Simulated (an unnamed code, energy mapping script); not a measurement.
# KCrBr3 in a distorted perovskite structure: J from the energies of magnetic orders (octahedra turned by 18°)

How strongly do the moments of KCrBr3 in a distorted perovskite structure couple under PBEsol+U (3.32 eV)? The plan is to run several orders and fit a Heisenberg model.

Program: the unnamed code. Level of theory: PBEsol with U = 3.32 eV on Cr d, ortho-atomic projectors; plane waves, U on orthogonalised atomic orbitals unless named otherwise, collinear spin, no spin–orbit coupling. Results are calculated unless marked as measured.

This is a report of a sequence of runs, with most program output left out.

### Step 1. Set-up

The structure is tetragonal, space group P4/mbm (No. 127). The conventional cell has a = 7.030 Å, b = 7.030 Å, c = 5.227 Å, α = 90.00°, β = 90.00°, γ = 90.00°. Nearest to K lie 8 Br at 3.11 to 3.52 Å. Nearest to Cr lie 6 Br at 2.61 Å. Nearest to Br lie 2 Cr at 2.61 Å and 4 K at 3.52 Å. Nearest to Br lie 2 Cr at 2.61 Å and 2 K at 3.11 Å. perovskite prototype, lattice guessed from radii. Farther neighbours and most contacts between anions are not listed.

This cell was built for the study (perovskite prototype, lattice guessed from radii), not taken from an experiment; the compound need not form in this structure.

The parent cell was relaxed beforehand in the unnamed code under PBEsol with U = 3.15 eV on Cr d, ortho-atomic projectors, from parallel moments.

This cell differs from the relaxed one by: octahedra turned by 18°. The bonds from the magnetic cation to the anions keep their length, so the cell shrinks in the plane.

A Hubbard U penalises fractional filling of the shell. It raises the cost of virtual hops to the neighbours, so couplings that rest on such hops usually weaken.

### Step 2. One set of occupation matrices for all orders

A corrected shell can settle in several orbital fillings. One parallel run, with an occupation width a fifth wider than the orders use, therefore is to supply the occupation matrices. All orders start from them.

Input file input.yaml:

```yaml
crystal:
  lattice:
    - [4.9712563148, 4.9712563148, 0.0]
    - [-4.9712563148, 4.9712563148, 0.0]
    - [0.0, 0.0, 5.227088222]
  atoms:
    - { symbol: K, position: [0.0, 0.5, 0.5] }
    - { symbol: K, position: [0.5, 0.0, 0.5] }
    - { symbol: Cr, position: [0.0, 0.0, 0.0], spin: 3.0 }
    - { symbol: Cr, position: [0.5, 0.5, 0.0], spin: 3.0 }
    - { symbol: Br, position: [0.0, 0.0, 0.5] }
    - { symbol: Br, position: [0.5, 0.5, 0.5] }
    - { symbol: Br, position: [0.331229924, 0.168770076, 0.0] }
    - { symbol: Br, position: [0.668770076, 0.831229924, 0.0] }
    - { symbol: Br, position: [0.168770076, 0.668770076, 0.0] }
    - { symbol: Br, position: [0.831229924, 0.331229924, 0.0] }
magnetization:
  spin_polarized: true
kpoints:
  mp_grid: { grid: [5, 5, 7] }
hamiltonian:
  xc: pbesol
  hubbard:
    sites: [{ species: Cr, l: d, u_eff: 3.32 }]
    projectors: ortho-atomic
scf:
  occupations: { method: fermi_dirac, width: 0.06 }
output:
  eigenvalues: true
```

On the command line:

```bash
dft run input.yaml --threads 4 --pin off --max-ram 8192MiB --backend cpu --events-out ev --progress --plain --runs-dir out
```

Elapsed: 2.3 min, on 4 threads of Arm Neoverse V1, shared host; peak memory 2.6 GiB.

Read from the output:

```
final state                       : ferromagnetic
electrons in the corrected shells : 4.763, 4.763 e
largest moment                    : 3.705 μB
```

### Step 3. Run 1 (parallel; cell A, 10 atoms)

The parallel order is the zero of energy for this cell and mesh.

This run holds the same structure in another cell (a 7.030 → 5.227 Å, c 5.227 → 7.030 Å).

Input file input.yaml:

```yaml
crystal:
  lattice:
    - [0.0, 0.0, 5.227088222]
    - [4.9712563148, 4.9712563148, 0.0]
    - [-4.9712563148, 4.9712563148, 0.0]
  atoms:
    - { symbol: K, position: [0.5, 0.0, 0.5] }
    - { symbol: K, position: [0.5, 0.5, 0.0] }
    - { symbol: Cr, position: [0.0, 0.0, 0.0], spin: 3.0 }
    - { symbol: Cr, position: [0.0, 0.5, 0.5], spin: 3.0 }
    - { symbol: Br, position: [0.5, 0.0, 0.0] }
    - { symbol: Br, position: [0.5, 0.5, 0.5] }
    - { symbol: Br, position: [0.0, 0.331229924, 0.168770076] }
    - { symbol: Br, position: [0.0, 0.668770076, 0.831229924] }
    - { symbol: Br, position: [0.0, 0.168770076, 0.668770076] }
    - { symbol: Br, position: [0.0, 0.831229924, 0.331229924] }
magnetization:
  spin_polarized: true
kpoints:
  mp_grid: { grid: [7, 5, 5] }
hamiltonian:
  xc: pbesol
  hubbard:
    sites:
      - { species: Cr, l: d, u_eff: 3.32 }
      - { site: 2, l: d, u_eff: 3.32, starting_ns: [{ spin: up, occupation_matrix: cr3_major }, { spin: down, occupation_matrix: cr3_minor }] }
      - { site: 3, l: d, u_eff: 3.32, starting_ns: [{ spin: up, occupation_matrix: cr4_major }, { spin: down, occupation_matrix: cr4_minor }] }
    projectors: ortho-atomic
    occupation_matrices:
      cr3_major:
        matrix:
          - [0.726, 0.0, 0.0, 0.0, 0.0]
          - [0.0, 0.994, 0.0, 0.0, 0.0]
          - [0.0, 0.0, 0.994, 0.0, 0.0]
          - [0.0, 0.0, 0.0, 0.817, 0.135]
          - [0.0, 0.0, 0.0, 0.135, 0.886]
      cr3_minor:
        matrix:
          - [0.115, 0.0, 0.0, 0.0, 0.0]
          - [0.0, 0.037, 0.0, 0.0, 0.0]
          - [0.0, 0.0, 0.037, 0.0, 0.0]
          - [0.0, 0.0, 0.0, 0.097, -0.037]
          - [0.0, 0.0, 0.0, -0.037, 0.06]
      cr4_major:
        matrix:
          - [0.726, 0.0, 0.0, 0.0, 0.0]
          - [0.0, 0.994, 0.0, 0.0, 0.0]
          - [0.0, 0.0, 0.994, 0.0, 0.0]
          - [0.0, 0.0, 0.0, 0.817, -0.135]
          - [0.0, 0.0, 0.0, -0.135, 0.886]
      cr4_minor:
        matrix:
          - [0.115, 0.0, 0.0, 0.0, 0.0]
          - [0.0, 0.037, 0.0, 0.0, 0.0]
          - [0.0, 0.0, 0.037, 0.0, 0.0]
          - [0.0, 0.0, 0.0, 0.097, 0.037]
          - [0.0, 0.0, 0.0, 0.037, 0.06]
scf:
  occupations: { method: fermi_dirac, width: 0.05 }
output:
  eigenvalues: true
```

It took 16 s on 4 threads; peak memory 1.1 GiB.

Spin moment in the sphere by atom:

```tsv
atom	spin moment in the sphere (μB)
K1	0.00
K2	0.00
Cr3	3.71
Cr4	3.71
Br5	-0.04
Br6	-0.04
Br7	-0.06
Br8	-0.06
Br9	-0.06
Br10	-0.06
```

The run ends ferromagnetic.

### Step 4. Run 2 (compensated +−; cell A, 10 atoms)

This order reverses 4 of the 4 neighbours at 4.97 Å, counted for an average magnetic atom.

input.yaml, as its differences from that of step 3:

```diff
@@ -9,3 +9,3 @@
     - { symbol: Cr, position: [0.0, 0.0, 0.0], spin: 3.0 }
-    - { symbol: Cr, position: [0.0, 0.5, 0.5], spin: 3.0 }
+    - { symbol: Cr, position: [0.0, 0.5, 0.5], spin: -3.0 }
     - { symbol: Br, position: [0.5, 0.0, 0.0] }
@@ -26,3 +26,3 @@
       - { site: 2, l: d, u_eff: 3.32, starting_ns: [{ spin: up, occupation_matrix: cr3_major }, { spin: down, occupation_matrix: cr3_minor }] }
-      - { site: 3, l: d, u_eff: 3.32, starting_ns: [{ spin: up, occupation_matrix: cr4_major }, { spin: down, occupation_matrix: cr4_minor }] }
+      - { site: 3, l: d, u_eff: 3.32, starting_ns: [{ spin: up, occupation_matrix: cr4_minor }, { spin: down, occupation_matrix: cr4_major }] }
     projectors: ortho-atomic
```

Run time: 31 s. Hardware: 4 threads; peak memory 1.2 GiB.

Spin moment in the sphere by atom:

```tsv
atom	spin moment in the sphere (μB)
K1	0.00
K2	0.00
Cr3	3.78
Cr4	-3.47
Br5	-0.04
Br6	0.01
Br7	0.02
Br8	0.02
Br9	0.02
Br10	0.02
```

The run ends ferrimagnetic, 180.36 meV a magnetic atom above the parallel order of its cell, a difference that unlike orbital or electronic states can set, not exchange alone (energies taken at zero occupation width, not the printed F).

### Step 5. Mapping onto a Heisenberg model

Each energy difference is a sum of couplings weighted by the pairs that the order reverses. A few near shells are fitted to the differences by least squares. Energies are those extrapolated to zero occupation width, not the free energies F.

The orders that converged (zero: parallel moments in the same cell):

```tsv
order	atoms	energy (meV a magnetic atom)	moments (μB)	moments kept as typed	opposed neighbours at 4.97 Å
parallel	10	0.00	3.71	yes	0
compensated +−	10	180.36	3.47 to 3.78	yes	4
```

Fitted to E = −Σ J e·e over ordered pairs of unit vectors (J > 0 favours parallel moments):

```tsv
pair	distance (Å)	neighbours	J (meV)
Cr–Cr	4.97	4	22.5
```

### Step 6. Summary of results

```
couplings : not to be trusted
```

Between the runs the occupations of the corrected shell change by more than 0.2 electrons in one orbital, or the parallel runs differ in their moments. Whether a run was caught in another orbital state or the shell answers to the reversal itself, the energy differences hold more than the exchange of fixed moments, so a Heisenberg reading is in doubt. The cell was built from a prototype and relaxed before the change was imposed without further relaxation; a distortion that needs a larger cell, or another structure that the compound may prefer, is not captured.

[Logs and program files are shortened in this print: banners, set-up blocks, solver, clock and traceback lines can be left out without a mark of their own.]

[Logs are printed without paths, hosts, clocks, repeated set-up lines and the standing remarks that a program may print on its own settings, such as how far it seeks lower states.]

[Hosts, paths, dates, database ids (printed as entryN), source tags and the programs' standing remarks are cut or masked in the printed files.]

[Where a cell is said to come from a database of computed structures, the database is the Materials Project.]
